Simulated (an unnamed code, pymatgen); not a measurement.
## Powder indexing, worked

A single-phase powder gives the lines below with neutrons of λ = 1.594 Å. It contains Pb, La and Fe. Its calculated density is 9.87 g/cm³.

Simulated with pymatgen: kinematic powder neutron diffraction, constant wavelength, bound coherent scattering lengths of natural elements, Lorentz factor 1/(sin² θ cos θ), nuclear scattering alone; isotropic B of 0.26 Å² (Pb), 0.31 Å² (La) and 0.36 Å² (Fe). Listed are lines of intensity 2 or more between 0° and 85°, the first 20.

2θ in degrees (relative intensity): 15.238 (18), 22.635 (7.8), 30.285 (5.6), 30.753 (2.8), 31.497 (71), 34.068 (100), 43.360 (90), 43.705 (73), 44.599 (39), 46.219 (8.3), 46.874 (2.3), 49.456 (3.6), 54.096 (3.9), 54.569 (52), 56.830 (37), 62.992 (48), 63.954 (43), 64.055 (23), 65.231 (4.6), 65.754 (5.2)

**Task.** Index the lines, give the cell and say what the absences tell of the space group.

The lines index on tetragonal axes, where 1/d² = (h² + k²)/a² + l²/c². Least squares over the listed lines gives 1/a² = 0.053711 and 1/c² = 0.006918 Å⁻².

```
2θ (°)  1/d² obs  hkl  1/d² calc
15.238   0.02767  002    0.02767
22.635   0.06063  101    0.06063
30.285   0.10742  110    0.10742
30.753   0.11069  004    0.11069
31.497   0.11597  103    0.11597
34.068   0.13509  112    0.13510
43.360   0.21485  200    0.21485
43.705   0.21811  114    0.21811
44.599   0.22667  105    0.22666
46.219   0.24252  202    0.24252
46.874   0.24905  006    0.24905
49.456   0.27547  211    0.27547
54.096   0.32554  204    0.32554
54.569   0.33082  213    0.33082
56.830   0.35648  116    0.35648
62.992   0.42969  220    0.42969
63.954   0.44151  215    0.44151
64.055   0.44276  008    0.44276
65.231   0.45736  222    0.45736
65.754   0.46390  206    0.46390
```

Cell: a = 4.3149 Å, c = 12.0228 Å; volume 223.8 Å³.

All indices obey h+k+l=2n, so the lattice is body-centred (I). The space group sets no further condition on zones or rows. Absences alone leave I4, I-4, I4/m, I422, I4mm, I-4m2, I-42m and I4/mmm; intensities must choose among them.

The cell's mass is ρV/1.6605 = 1330 u, which 2 × LaFe2Pb2 (665.00 u each) matches.

The pattern was computed from this structure, LaFe₂Pb₂, I4/mmm (no. 139):

| site | atom | x | y | z |
| --- | --- | --- | --- | --- |
| 4e | Pb | 0 | 0 | 0.3758 |
| 2a | La | 0 | 0 | 0 |
| 4d | Fe | 0 | 1/2 | 1/4 |

The structure is made up (other elements in a known structure type) and was relaxed with DFT (PBEsol) in that symmetry; it need not be stable.

What the underlying runs cost (LaFe2Pb2), all on 4 threads of Arm Neoverse V2, shared host:

| program | run | level | atoms | k-mesh | cutoff | wall time |
| --- | --- | --- | --- | --- | --- | --- |
| pymatgen | neutron powder pattern | – | – | – | – | 1.1 s |
| unnamed code | cell relaxation | PBEsol, spin-polarised | 5 | 8×8×8 | 420 eV | 91 s |

[Logs are printed without paths, hosts, clocks, repeated set-up lines and the standing remarks that a program may print on its own settings, such as how far it seeks lower states.]

[A formula made up here can match a known compound.]
